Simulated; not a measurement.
# One crystal, many levels of theory: ZrS2 (1T monolayer), part 2 of 2

Aim: the gap of ZrS2 (1T monolayer) at several levels of theory on one structure, with the time that each takes.

Density functionals, hybrids and G0W0, plane waves, PAW. Known limits of the many-body steps: not at the basis limit; coarse mesh for a sheet; no spin-orbit coupling.

So far. Step 5 (HSE06 on the 6×6×1 mesh): The gap stands +0.92 eV against LDA. Step 6 (PBE0 on the 6×6×1 mesh): The gap stands +1.61 eV against LDA.

In doubt: masses and optical values from hybrid runs of this build are listed as unsure (step 8), which bears on the screening that GW takes from such a start.

**7. G0W0@LDA, 6×6×1 mesh, 854 empty bands, screening to 110 eV**

Now the one-shot GW correction: screening in the RPA, then the self-energy of the levels asked for.

This step: G0W0 on LDA, plane waves, PAW.

Input file input.yaml:

```yaml
crystal:
  lattice:
    - [3.6110148621, 0.0, 0.0]
    - [-1.8055074311, 3.127230604, 0.0]
    - [0.0, 0.0, 28.9]
  atoms:
    - { symbol: Zr, position: [0.0, 0.0, 0.5] }
    - { symbol: S, position: [0.3333333333, 0.6666666667, 0.5497185751] }
    - { symbol: S, position: [0.6666666667, 0.3333333333, 0.4502814249] }
  periodic: [true, true, false]
kpoints:
  mp_grid: { grid: [6, 6, 1] }
hamiltonian:
  xc: lda
scf:
  occupations: { method: fixed }
  convergence: { dr2_threshold: 1.0e-10 }
gw:
  n_empty_bands: 854
  ecut_chi: 110.0
  qp_bands: [v2, c2]
  qp_kpoints: band_edges
  screening: { model: contour_deformation }
```

Started as:

```
$ dft run input.yaml --threads 3 --pin off --max-ram 92160MiB --backend cuda --events-out ev --progress --plain --runs-dir out --devices 1 --max-vram 13GiB
```

Numbers of over 12 decimals in the logs are rounded to 6 here.

Output:

```text
GPUs: using 1 of 1 available (devices: 1).
[...]
GPU FFT provider: cuFFT
GPU libraries: cuBLAS 13.8.2, cuFFT 12.4.0, cuSOLVER 12.3.4
Crystal: 3 atoms, lattice volume = 326.353 Å³
Basis set: ecut = 420 eV, 6301 PW (Γ)
Bands: 16, of which v1, the nominal top of the filled ones, is band 12 counted from 1 (11 counted from 0)
Symmetry: 12 space group operations
[...]
k-points: 7 of 36
[...]
1    14     -4.1395   -11.0068    -5.0178   -16.8204  0.6910    -3.3018    -3.3436  root
[...]
5    11     -8.4146   -17.9519     2.2921   -15.1923  0.6658    -8.8924    -8.8820  root
     5    12     -7.6898   -17.8886     2.2179   -15.1508  0.6784    -8.2262    -8.2097  root
     5    13     -4.7113   -10.4540    -4.5056   -15.6925  0.7008    -3.9469    -3.9783  root
     5    14     -3.4618   -10.5844    -5.4274   -16.8270  0.6782    -2.6106    -2.6467  root
[key lines of the parts left out:]
SCF converged after 9 iterations
Free energy (F): -5821.115101 eV
Fermi energy:    -6.502182 eV
```

Wall time 43 s (1 × NVIDIA H100 80GB HBM3 (shared by 6 runs) with 3 threads of AMD EPYC 7R13 (Zen 3), shared host); peak memory 2.7 GiB; 66 s of CPU time.

This step gave:

* bands summed: 866
* plane waves in the screening matrix: 823
* G0W0 gap on the mesh: 2.172 eV
* k of the valence top: 0, 0, 0
* k of the conduction bottom: 0, -0.5, 0
* starting gap on the mesh: 0.9784 eV
* least direct G0W0 gap on the computed points: 2.894 eV

The gap on the mesh goes from 0.98 eV to 2.17 eV, a correction of +1.19 eV. Between the two edge states, bare exchange in place of the xc potential would open the gap by 6.81 eV, and correlation takes back 5.62 eV.

**8. G0W0@HSE06, 6×6×1 mesh, 397 empty bands, screening to 66 eV**

The same correction from a different start measures what one shot leaves open. Bands and cutoff are not those of the step before, so part of the change comes from them.

This step: G0W0 on HSE06, plane waves, PAW.

input.yaml: that of step 7 with these lines changed.

```diff
@@ -13,9 +13,8 @@
 hamiltonian:
-  xc: lda
+  xc: hse06
 scf:
   occupations: { method: fixed }
-  convergence: { dr2_threshold: 1.0e-10 }
 gw:
-  n_empty_bands: 854
-  ecut_chi: 110.0
+  n_empty_bands: 397
+  ecut_chi: 66.0
   qp_bands: [v2, c2]
```

Output:

```text
GPUs: using 1 of 1 available (devices: 1).
[...]
GPU FFT provider: cuFFT
GPU libraries: cuBLAS 13.8.2, cuFFT 12.4.0, cuSOLVER 12.3.4
Crystal: 3 atoms, lattice volume = 326.353 Å³
Basis set: ecut = 420 eV, 6301 PW (Γ)
Bands: 16, of which v1, the nominal top of the filled ones, is band 12 counted from 1 (11 counted from 0)
Symmetry: 12 space group operations
[...]
k-points: 7 of 36
[...]
1    13     -4.4185    -9.8808    -4.0810   -14.6014  0.7678    -3.7693    -3.7790  root
     1    14     -3.5625   -10.4748    -4.4700   -15.5915  0.7544    -2.9037    -2.9159  root
[...]
5    11     -9.0720   -18.0601     2.2077   -15.7009  0.7380    -9.2242    -9.2235  root
     5    12     -8.2965   -17.9839     2.1345   -15.6703  0.7462    -8.4764    -8.4755  root
     5    13     -4.2049    -9.9264    -3.9918   -14.5400  0.7639    -3.5735    -3.5832  root
     5    14     -2.8020   -10.1925    -4.6971   -15.5071  0.7464    -2.1726    -2.1845  root
[key lines of the parts left out:]
Free energy (F): -5996.266950 eV
Fermi energy:    -6.983460 eV
```

The job ended after 62 s (1 × NVIDIA H100 80GB HBM3 (shared by 6 runs) with 3 threads; peak memory 2.1 GiB; 68 s of CPU time).

This step gave:

```
bands summed                                 : 409
plane waves in the screening matrix          : 417
G0W0 gap on the mesh                         : 2.662 eV
k of the valence top                         : 0, 0, 0
k of the conduction bottom                   : 0, -0.5, 0
starting gap on the mesh                     : 1.903 eV
least direct G0W0 gap on the computed points : 3.381 eV
```

Against the run with 6×6×1 mesh, 854 empty bands, screening to 110 eV on LDA, the gap moves by +0.49 eV, while the start moved by +0.92 eV.

**9. Gap and cost by level**

Times are wall times on 1 × NVIDIA H100 80GB HBM3 (shared by 6 runs) with 3 threads of AMD EPYC 7R13 (Zen 3), shared host, good to a factor of about two. G0W0 rows are gaps on the mesh, lowered by the amount that the mesh misses the start's edges, a rough step that assumes the same correction there, and left as they are where G0W0 moved an edge. Each GW time includes its own self-consistent start, and the row with a band path holds that path's cost.

```tsv
level	mesh	empty bands, cutoff	gap (eV)	least direct gap (eV)	time
LDA	6×6×1	-	0.98	1.56	11 s
LDA+SOC	9×9×1	-	0.94	1.52	13 s
r2SCAN	9×9×1	-	1.43	2.01	12 s
HSE06	6×6×1	-	1.90	2.58	22 s
PBE0	6×6×1	-	2.58	3.26	18 s
G0W0@LDA	6×6×1	854, 110 eV	2.17	-	43 s
G0W0@HSE06	6×6×1	397, 66 eV	2.66	-	62 s
```

**10. Summary of results**

| Item | Value |
| --- | --- |
| LDA | 0.98 eV |
| LDA+SOC | 0.94 eV |
| r2SCAN | 1.43 eV |
| HSE06 | 1.90 eV |
| PBE0 | 2.58 eV |
| G0W0@LDA | 2.17 eV (866 bands) |
| G0W0@HSE06 | 2.66 eV (409 bands) |
| how G0W0 is read | gap on the mesh, lowered by the amount that the mesh misses the start's edges, a rough step that assumes the same correction there |
| known limits | not at the basis limit; coarse mesh for a sheet; no spin-orbit coupling |

What this shows: No functional comes within 0.25 eV of G0W0@LDA. Of the functionals, HSE06 lies nearest G0W0@LDA (−0.27 eV). The G0W0 values span 0.49 eV over their starting points, which themselves span 0.92 eV; the highest and lowest are at different counts of bands, so the spread is not like for like. PBE0 lies 0.68 eV above HSE06, from the long-range exchange that HSE06 screens away. Spin-orbit coupling changes the LDA gap by −0.04 eV; only rows marked SOC hold it. The G0W0 rows differ in bands and cutoff, so their differences hold a basis part of either sign. Bands and cutoff are finite, so the gap is not at the basis limit. The miss can reach some tenths of an eV and take either sign; the mesh is an error of its own. The mesh in the plane is coarse for a sheet; gap and any exciton binding can still move on denser ones.

[Paths, hosts, dates, memory and timing lines, banners, echoed tables and standing remarks are left out of the program output.]

[Logs are printed without paths, hosts, clocks, repeated set-up lines and the standing remarks that a program may print on its own settings, such as how far it seeks lower states.]

[Runs of the session that timed out or met a known fault of the program may be left out.]

[Cells called generated may have been cut or substituted from an entry of the Crystallography Open Database or the Materials Project.]

[Hosts, paths, dates, database ids (printed as entryN), source tags and the programs' standing remarks are cut or masked in the printed files.]
